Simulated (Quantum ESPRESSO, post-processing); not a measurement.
# 1T-HfSSe, 1 layer: a series in biaxial strain, part 7 of 7

Wanted: a table for 1T-HfSSe, 1 layer against biaxial strain, and what can be fitted to it.

Quantum ESPRESSO 7.5; plane-wave DFT, PBE, GBRV ultrasoft pseudopotentials.

So far. Step 7 (Relaxation with pw.x, -3 %): The relaxation lowers the energy by 10 meV an atom. Step 9 (Relaxing the ions, 3 %): The relaxation lowers the energy by 9 meV an atom.

## Step 11: Relaxing the ions, 4 %

File m8.relax.in:

```
&control
  prefix = 'm8.relax'
  outdir = './out'
  pseudo_dir = './pseudo'
  nstep = 40
  forc_conv_thr = 0.0003
  calculation = 'relax'
  tstress = .true.
/
&system
  ibrav = 0
  nat = 3
  ntyp = 3
  ecutwfc = 50
  ecutrho = 250
  occupations = 'smearing'
  smearing = 'fd'
  degauss = 0.002
/
&electrons
  conv_thr = 1e-09
  mixing_beta = 0.4
  electron_maxstep = 120
  mixing_mode = 'plain'
/
&ions
/
ATOMIC_SPECIES
  Se  78.9710  se_pbe_v1.uspp.F.UPF
  Hf  178.4900  hf_pbe_v1.uspp.F.UPF
  S   32.0600  s_pbe_v1.4.uspp.F.UPF
CELL_PARAMETERS angstrom
  3.86217526032000 0.00000000000000 0.00000000000000
  -1.93108763016000 3.34474188880000 0.00000000000000
  0.00000000000000 0.00000000000000 18.36212157500000
ATOMIC_POSITIONS crystal
  Se  0.666666666700 0.333333333300 0.418020281900
  Hf  0.000000000000 0.000000000000 0.506512135400
  S   0.333333333300 0.666666666700 0.582076402300
K_POINTS automatic
  12 12 1 0 0 0
```

Started as:

```console
> OMP_NUM_THREADS=1 mpirun -n 4 pw.x -nk 4 -in m8.relax.in > m8.relax.out
```

What it wrote:

```text
[banner, memory and clock lines left out]
Program PWSCF v.7.5 starts
[...]
Message from routine setup:
[...]
number of electrons       =        24.00
     number of Kohn-Sham states=           16
     kinetic-energy cutoff     =      50.0000  Ry
     charge density cutoff     =     250.0000  Ry
[...]
number of k points=    19  Fermi-Dirac smearing, width (Ry)=  0.0020
[...]
Dense  grid:   106987 G-vectors     FFT dimensions: (  40,  40, 180)
[...]
negative rho (up, down):  1.196E-01 0.000E+00
     Starting wfcs are   21 randomized atomic wfcs
[...]
negative rho (up, down):  1.157E-01 0.000E+00
[...]
estimated scf accuracy    <       1.17044244 Ry
[...]
negative rho (up, down):  1.152E-01 0.000E+00
[...]
estimated scf accuracy    <       0.21183957 Ry
[...]
negative rho (up, down):  1.159E-01 0.000E+00
[...]
estimated scf accuracy    <       0.02595050 Ry
[...]
negative rho (up, down):  1.168E-01 0.000E+00
[...]
estimated scf accuracy    <       0.00758939 Ry
[...]
negative rho (up, down):  1.170E-01 0.000E+00
[...]
estimated scf accuracy    <       0.00469131 Ry
[...]
negative rho (up, down):  1.173E-01 0.000E+00
[...]
estimated scf accuracy    <       0.00093937 Ry
[...]
negative rho (up, down):  1.174E-01 0.000E+00
[...]
estimated scf accuracy    <       0.00130346 Ry
[...]
negative rho (up, down):  1.174E-01 0.000E+00
[...]
estimated scf accuracy    <       0.00000308 Ry
[...]
negative rho (up, down):  1.175E-01 0.000E+00
[...]
estimated scf accuracy    <       0.00000285 Ry
[...]
negative rho (up, down):  1.175E-01 0.000E+00
[...]
estimated scf accuracy    <       0.00000018 Ry
[...]
negative rho (up, down):  1.175E-01 0.000E+00
[...]
estimated scf accuracy    <       0.00000006 Ry
[...]
negative rho (up, down):  1.175E-01 0.000E+00
[...]
estimated scf accuracy    <       0.00000003 Ry
[...]
negative rho (up, down):  1.175E-01 0.000E+00
[...]
the Fermi energy is    -1.4523 ev
!    total energy              =    -226.97872891 Ry
     estimated scf accuracy    <          8.8E-10 Ry
     smearing contrib. (-TS)   =      -0.00000000 Ry
     internal energy E=F+TS    =    -226.97872891 Ry
[...]
one-electron contribution =    -572.48965666 Ry
     hartree contribution      =     285.75345886 Ry
     xc contribution           =    -113.71705169 Ry
     ewald contribution        =     173.47452059 Ry
     convergence has been achieved in  13 iterations
     negative rho (up, down):  1.175E-01 0.000E+00
[...]
Total force =     0.035032     Total SCF correction =     0.000059
[...]
negative rho (up, down):  1.175E-01 0.000E+00
[...]
negative rho (up, down):  1.175E-01 0.000E+00
[...]
negative rho (up, down):  1.175E-01 0.000E+00
[...]
estimated scf accuracy    <       0.00007914 Ry
[...]
negative rho (up, down):  1.175E-01 0.000E+00
[...]
estimated scf accuracy    <       0.00003854 Ry
[...]
negative rho (up, down):  1.175E-01 0.000E+00
[...]
estimated scf accuracy    <       0.00000343 Ry
[...]
negative rho (up, down):  1.175E-01 0.000E+00
[...]
estimated scf accuracy    <       0.00000104 Ry
[...]
negative rho (up, down):  1.175E-01 0.000E+00
[...]
estimated scf accuracy    <       0.00000015 Ry
[...]
negative rho (up, down):  1.175E-01 0.000E+00
[...]
estimated scf accuracy    <          9.4E-09 Ry
[...]
negative rho (up, down):  1.175E-01 0.000E+00
[...]
estimated scf accuracy    <          1.3E-09 Ry
[...]
negative rho (up, down):  1.175E-01 0.000E+00
[...]
the Fermi energy is    -1.4846 ev
!    total energy              =    -226.97984227 Ry
     estimated scf accuracy    <          4.6E-11 Ry
     smearing contrib. (-TS)   =      -0.00000000 Ry
     internal energy E=F+TS    =    -226.97984227 Ry
[...]
one-electron contribution =    -574.45117997 Ry
     hartree contribution      =     286.74071558 Ry
     xc contribution           =    -113.73097990 Ry
     ewald contribution        =     174.46160203 Ry
     convergence has been achieved in   8 iterations
     negative rho (up, down):  1.175E-01 0.000E+00
[...]
Total force =     0.028520     Total SCF correction =     0.000014
[...]
negative rho (up, down):  1.175E-01 0.000E+00
[...]
WARNING: bfgs curvature condition failed, Theta= 0.983
[...]
negative rho (up, down):  1.175E-01 0.000E+00
[...]
negative rho (up, down):  1.174E-01 0.000E+00
[...]
estimated scf accuracy    <       0.00009745 Ry
[...]
negative rho (up, down):  1.174E-01 0.000E+00
[...]
estimated scf accuracy    <       0.00004552 Ry
[...]
negative rho (up, down):  1.174E-01 0.000E+00
[...]
estimated scf accuracy    <       0.00000405 Ry
[...]
negative rho (up, down):  1.174E-01 0.000E+00
[...]
estimated scf accuracy    <       0.00000128 Ry
[...]
negative rho (up, down):  1.174E-01 0.000E+00
[...]
estimated scf accuracy    <       0.00000019 Ry
[...]
negative rho (up, down):  1.174E-01 0.000E+00
[...]
estimated scf accuracy    <       0.00000001 Ry
[...]
negative rho (up, down):  1.174E-01 0.000E+00
[...]
estimated scf accuracy    <          1.6E-09 Ry
[...]
negative rho (up, down):  1.174E-01 0.000E+00
[...]
estimated scf accuracy    <          1.1E-10 Ry
[...]
negative rho (up, down):  1.174E-01 0.000E+00
[...]
the Fermi energy is    -1.5139 ev
!    total energy              =    -226.98080462 Ry
     estimated scf accuracy    <          3.5E-11 Ry
     smearing contrib. (-TS)   =      -0.00000000 Ry
     internal energy E=F+TS    =    -226.98080462 Ry
[...]
one-electron contribution =    -576.61427250 Ry
     hartree contribution      =     287.82972708 Ry
     xc contribution           =    -113.74645236 Ry
     ewald contribution        =     175.55019315 Ry
     convergence has been achieved in   9 iterations
     negative rho (up, down):  1.174E-01 0.000E+00
[...]
Total force =     0.021268     Total SCF correction =     0.000014
[...]
negative rho (up, down):  1.174E-01 0.000E+00
[...]
negative rho (up, down):  1.174E-01 0.000E+00
[...]
negative rho (up, down):  1.174E-01 0.000E+00
[...]
estimated scf accuracy    <       0.00021818 Ry
[...]
negative rho (up, down):  1.174E-01 0.000E+00
[...]
estimated scf accuracy    <       0.00009446 Ry
[...]
negative rho (up, down):  1.174E-01 0.000E+00
[...]
estimated scf accuracy    <       0.00000880 Ry
[...]
negative rho (up, down):  1.174E-01 0.000E+00
[...]
estimated scf accuracy    <       0.00000277 Ry
[...]
negative rho (up, down):  1.174E-01 0.000E+00
[...]
estimated scf accuracy    <       0.00000042 Ry
[...]
negative rho (up, down):  1.174E-01 0.000E+00
[...]
estimated scf accuracy    <       0.00000002 Ry
[...]
negative rho (up, down):  1.174E-01 0.000E+00
[...]
estimated scf accuracy    <          2.9E-09 Ry
[...]
negative rho (up, down):  1.174E-01 0.000E+00
[...]
estimated scf accuracy    <          5.2E-10 Ry
[...]
negative rho (up, down):  1.174E-01 0.000E+00
[...]
estimated scf accuracy    <          1.1E-10 Ry
[...]
negative rho (up, down):  1.174E-01 0.000E+00
[...]
the Fermi energy is    -1.4612 ev
!    total energy              =    -226.98171995 Ry
     estimated scf accuracy    <          7.5E-13 Ry
     smearing contrib. (-TS)   =      -0.00000000 Ry
     internal energy E=F+TS    =    -226.98171995 Ry
[...]
one-electron contribution =    -579.86212620 Ry
     hartree contribution      =     289.46548731 Ry
     xc contribution           =    -113.76991634 Ry
     ewald contribution        =     177.18483527 Ry
     convergence has been achieved in  10 iterations
     negative rho (up, down):  1.174E-01 0.000E+00
[...]
Total force =     0.010220     Total SCF correction =     0.000002
[...]
negative rho (up, down):  1.174E-01 0.000E+00
[...]
negative rho (up, down):  1.174E-01 0.000E+00
[...]
negative rho (up, down):  1.174E-01 0.000E+00
[...]
estimated scf accuracy    <       0.00018591 Ry
[...]
negative rho (up, down):  1.174E-01 0.000E+00
[...]
estimated scf accuracy    <       0.00007481 Ry
[...]
negative rho (up, down):  1.174E-01 0.000E+00
[...]
estimated scf accuracy    <       0.00000720 Ry
[...]
negative rho (up, down):  1.174E-01 0.000E+00
[...]
estimated scf accuracy    <       0.00000230 Ry
[...]
negative rho (up, down):  1.174E-01 0.000E+00
[...]
estimated scf accuracy    <       0.00000035 Ry
[...]
negative rho (up, down):  1.174E-01 0.000E+00
[...]
estimated scf accuracy    <       0.00000002 Ry
[...]
negative rho (up, down):  1.174E-01 0.000E+00
[...]
estimated scf accuracy    <          2.5E-09 Ry
[...]
negative rho (up, down):  1.174E-01 0.000E+00
[...]
estimated scf accuracy    <          3.6E-10 Ry
[...]
negative rho (up, down):  1.174E-01 0.000E+00
[...]
estimated scf accuracy    <          1.1E-10 Ry
[...]
negative rho (up, down):  1.174E-01 0.000E+00
[...]
the Fermi energy is    -1.5224 ev
!    total energy              =    -226.98199076 Ry
     estimated scf accuracy    <          2.9E-12 Ry
     smearing contrib. (-TS)   =      -0.00000000 Ry
     internal energy E=F+TS    =    -226.98199076 Ry
[...]
one-electron contribution =    -582.86231375 Ry
     hartree contribution      =     290.97702375 Ry
     xc contribution           =    -113.79183311 Ry
     ewald contribution        =     178.69513235 Ry
     convergence has been achieved in  10 iterations
     negative rho (up, down):  1.174E-01 0.000E+00
[...]
Total force =     0.000177     Total SCF correction =     0.000003
[...]
negative rho (up, down):  1.174E-01 0.000E+00
[...]
negative rho (up, down):  1.174E-01 0.000E+00
[...]
negative rho (up, down):  1.174E-01 0.000E+00
[...]
estimated scf accuracy    <       0.00000006 Ry
[...]
negative rho (up, down):  1.174E-01 0.000E+00
[...]
estimated scf accuracy    <       0.00000004 Ry
[...]
negative rho (up, down):  1.174E-01 0.000E+00
[...]
estimated scf accuracy    <          2.5E-09 Ry
[...]
negative rho (up, down):  1.174E-01 0.000E+00
[...]
estimated scf accuracy    <          4.4E-10 Ry
[...]
negative rho (up, down):  1.174E-01 0.000E+00
[...]
estimated scf accuracy    <          9.0E-11 Ry
[...]
negative rho (up, down):  1.174E-01 0.000E+00
[...]
the Fermi energy is    -1.5236 ev
!    total energy              =    -226.98199083 Ry
     estimated scf accuracy    <          8.3E-12 Ry
     smearing contrib. (-TS)   =      -0.00000000 Ry
     internal energy E=F+TS    =    -226.98199083 Ry
[...]
one-electron contribution =    -582.81526921 Ry
     hartree contribution      =     290.95330982 Ry
     xc contribution           =    -113.79148917 Ry
     ewald contribution        =     178.67145772 Ry
     convergence has been achieved in   6 iterations
     negative rho (up, down):  1.174E-01 0.000E+00
[...]
Total force =     0.000041     Total SCF correction =     0.000008
[...]
negative rho (up, down):  1.174E-01 0.000E+00
[...]
```

Wall time 2.9 min (4 MPI ranks of Arm Neoverse V1, shared host); peak memory 1.1 GiB; 12 min of CPU time.

Relaxation path:

```csv
step,energy less that of the first step (eV),largest force (eV/Å)
1,0.0000,0.6571
2,-0.0151,0.5334
3,-0.0282,0.3968
4,-0.0407,0.1898
5,-0.0444,0.0037
6,-0.0444,0.0009
```

The atoms that moved most (Å):

```csv
atom,dx,dy,dz,length
S3,0.000,0.000,-0.071,0.071
Se1,0.000,0.000,0.067,0.067
```

Final coordinates:

```
CELL_PARAMETERS angstrom
3.86218 0.00000 0.00000
-1.93109 3.34474 0.00000
0.00000 0.00000 18.36212
ATOMIC_POSITIONS crystal
Se 0.66667 0.33333 0.42167
Hf 0.00000 0.00000 0.50673
S 0.33333 0.66667 0.57821
```

The relaxation lowers the energy by 15 meV an atom.

This step gave:

* free energy: -3088.2473 eV
* Fermi energy: -1.524 eV

## Step 12: SCF with pw.x, 4 %

File m8.scf.in:

```
&control
  prefix = 'm8.scf'
  outdir = './out'
  pseudo_dir = './pseudo'
  calculation = 'scf'
  tprnfor = .true.
  tefield = .true.
  dipfield = .true.
/
&system
  ibrav = 0
  nat = 3
  ntyp = 3
  ecutwfc = 40
  ecutrho = 200
  occupations = 'smearing'
  smearing = 'fd'
  degauss = 0.002
  edir = 3
  emaxpos = 0.97
  eopreg = 0.04
  eamp = 0.0
  nbnd = 16
/
&electrons
  conv_thr = 1e-09
  mixing_beta = 0.4
  electron_maxstep = 120
  mixing_mode = 'plain'
/
ATOMIC_SPECIES
  Se  78.9710  se_pbe_v1.uspp.F.UPF
  Hf  178.4900  hf_pbe_v1.uspp.F.UPF
  S   32.0600  s_pbe_v1.4.uspp.F.UPF
CELL_PARAMETERS angstrom
  3.86217526032000 0.00000000000000 0.00000000000000
  -1.93108763016000 3.34474188880000 0.00000000000000
  0.00000000000000 0.00000000000000 18.36212157500000
ATOMIC_POSITIONS crystal
  Se  0.666666666700 0.333333333300 0.421669684700
  Hf  0.000000000000 0.000000000000 0.506728646800
  S   0.333333333300 0.666666666700 0.578210488200
K_POINTS automatic
  12 12 1 0 0 0
```

Started as:

```console
> OMP_NUM_THREADS=1 mpirun -n 4 pw.x -nk 4 -in m8.scf.in > m8.scf.out
```

What it wrote:

```text
[banner, memory and clock lines left out]
Program PWSCF v.7.5 starts
[...]
number of electrons       =        24.00
     number of Kohn-Sham states=           16
     kinetic-energy cutoff     =      40.0000  Ry
     charge density cutoff     =     200.0000  Ry
[...]
number of k points=    74  Fermi-Dirac smearing, width (Ry)=  0.0020
[...]
Dense  grid:    76525 G-vectors     FFT dimensions: (  36,  36, 160)
[...]
negative rho (up, down):  1.167E-01 0.000E+00
[...]
Starting wfcs are   21 randomized atomic wfcs
[...]
negative rho (up, down):  1.125E-01 0.000E+00
[...]
estimated scf accuracy    <       1.18641830 Ry
[...]
negative rho (up, down):  1.120E-01 0.000E+00
[...]
estimated scf accuracy    <       0.20957271 Ry
[...]
negative rho (up, down):  1.123E-01 0.000E+00
[...]
estimated scf accuracy    <       0.08021726 Ry
[...]
negative rho (up, down):  1.127E-01 0.000E+00
[...]
estimated scf accuracy    <       0.06303381 Ry
[...]
negative rho (up, down):  1.133E-01 0.000E+00
[...]
estimated scf accuracy    <       0.00256485 Ry
[...]
negative rho (up, down):  1.136E-01 0.000E+00
[...]
estimated scf accuracy    <       0.00078950 Ry
[...]
negative rho (up, down):  1.137E-01 0.000E+00
[...]
estimated scf accuracy    <       0.00027839 Ry
[...]
negative rho (up, down):  1.137E-01 0.000E+00
[...]
estimated scf accuracy    <       0.00001635 Ry
[...]
negative rho (up, down):  1.137E-01 0.000E+00
[...]
estimated scf accuracy    <       0.00000038 Ry
[...]
negative rho (up, down):  1.137E-01 0.000E+00
[...]
estimated scf accuracy    <       0.00000094 Ry
[...]
negative rho (up, down):  1.137E-01 0.000E+00
[...]
estimated scf accuracy    <       0.00000016 Ry
[...]
negative rho (up, down):  1.137E-01 0.000E+00
[...]
estimated scf accuracy    <       0.00000001 Ry
[...]
negative rho (up, down):  1.137E-01 0.000E+00
[...]
Total length         33.3114 bohr
[...]
estimated scf accuracy    <          1.1E-09 Ry
[...]
negative rho (up, down):  1.137E-01 0.000E+00
[...]
Computed dipole along edir(3) :
        Dipole                0.0145 Ry au,          0.0368 Debye
        Dipole field          0.0001 Ry au,
        Potential amp.       -0.0076 Ry
        Total length         33.3114 bohr
[...]
the Fermi energy is    -1.4241 ev
!    total energy              =    -226.98144209 Ry
     estimated scf accuracy    <          2.6E-10 Ry
     smearing contrib. (-TS)   =      -0.00000000 Ry
     internal energy E=F+TS    =    -226.98144209 Ry
[...]
one-electron contribution =    -582.79987573 Ry
     hartree contribution      =     290.94177464 Ry
     xc contribution           =    -113.79480036 Ry
     ewald contribution        =     178.67145772 Ry
     electric field correction =       0.00000165 Ry
     convergence has been achieved in  14 iterations
     negative rho (up, down):  1.137E-01 0.000E+00
[...]
Total force =     0.000074     Total SCF correction =     0.000053
[...]
```

Wall time 72 s (4 MPI ranks); peak memory 0.91 GiB; 4.8 min of CPU time.

This step gave:

```
free energy                          : -3088.2398 eV
Fermi energy                         : -1.424 eV
dipole along the normal              : 0.007662 e·Å
valence top, on the run's zero       : -2.086 eV
conduction bottom, on the run's zero : -0.7674 eV
gap by band count                    : 1.319 eV
```

## Step 13: The series side by side

The series in one table, energies over the lowest:

```csv
biaxial strain,energy (eV),gap along the path (eV),upper vacuum level over the valence top of the mesh (eV),lower vacuum level over that top (eV)
-4 %,0.1109,0.3058,5.445,5.395
-3 %,0.0601,0.4614,5.552,5.519
-2 %,0.0254,0.6082,5.65,5.637
-1 %,0.0057,0.7461,5.741,5.747
0 %,0.0000,0.8759,5.823,5.851
1 %,0.0075,0.9979,5.899,5.947
2 %,0.0272,1.112,5.97,6.036
3 %,0.0585,1.219,6.032,6.118
4 %,0.1007,1.319,6.087,6.195
```

## Step 14: Worked from the printed numbers

A parabola through the energies within ±2 % has E = 65.75 eV × ε² +0.056 eV × ε; for the curvature, over A = 11.943 Å² this is 65.75 × 1/11.943 × 16.02 = 88 N/m.

## Step 15: What came out

| Quantity | Value |
| --- | --- |
| C11 + C12 | 88 N/m |
| gap along the path, at -4 % and at 4 % | 0.31, 1.32 eV |
| upper vacuum level over the valence top of the mesh, at -4 % and at 4 % | 5.45, 6.09 eV |
| lower vacuum level over that top, at -4 % and at 4 % | 5.39, 6.19 eV |

**Reading.** The series holds 9 members; C11 + C12: 88 N/m (PBE, GBRV ultrasoft). The energy is lowest near zero strain. From -4 % to 4 % the gap along the path rises from 0.31 to 1.32 eV. From -4 % to 4 % the upper vacuum level over the valence top of the mesh rises from 5.45 to 6.09 eV. From -4 % to 4 % the lower vacuum level over that top rises from 5.39 to 6.19 eV. Semilocal gaps are too small; the 1×1 cell can't ripple over many cells under compression as a free sheet would. No spin-orbit coupling.

[Logs are printed without paths, hosts, clocks, repeated set-up lines and the standing remarks that a program may print on its own settings, such as how far it seeks lower states.]

[Hosts, paths, dates, database ids (printed as entryN), source tags and the programs' standing remarks are cut or masked in the printed files.]

[Maps of the electrostatic potential energy from the unnamed code leave out the sawtooth potential of an applied field or a dipole correction, so their vacuum need not be flat; planar profiles and work functions include it.]
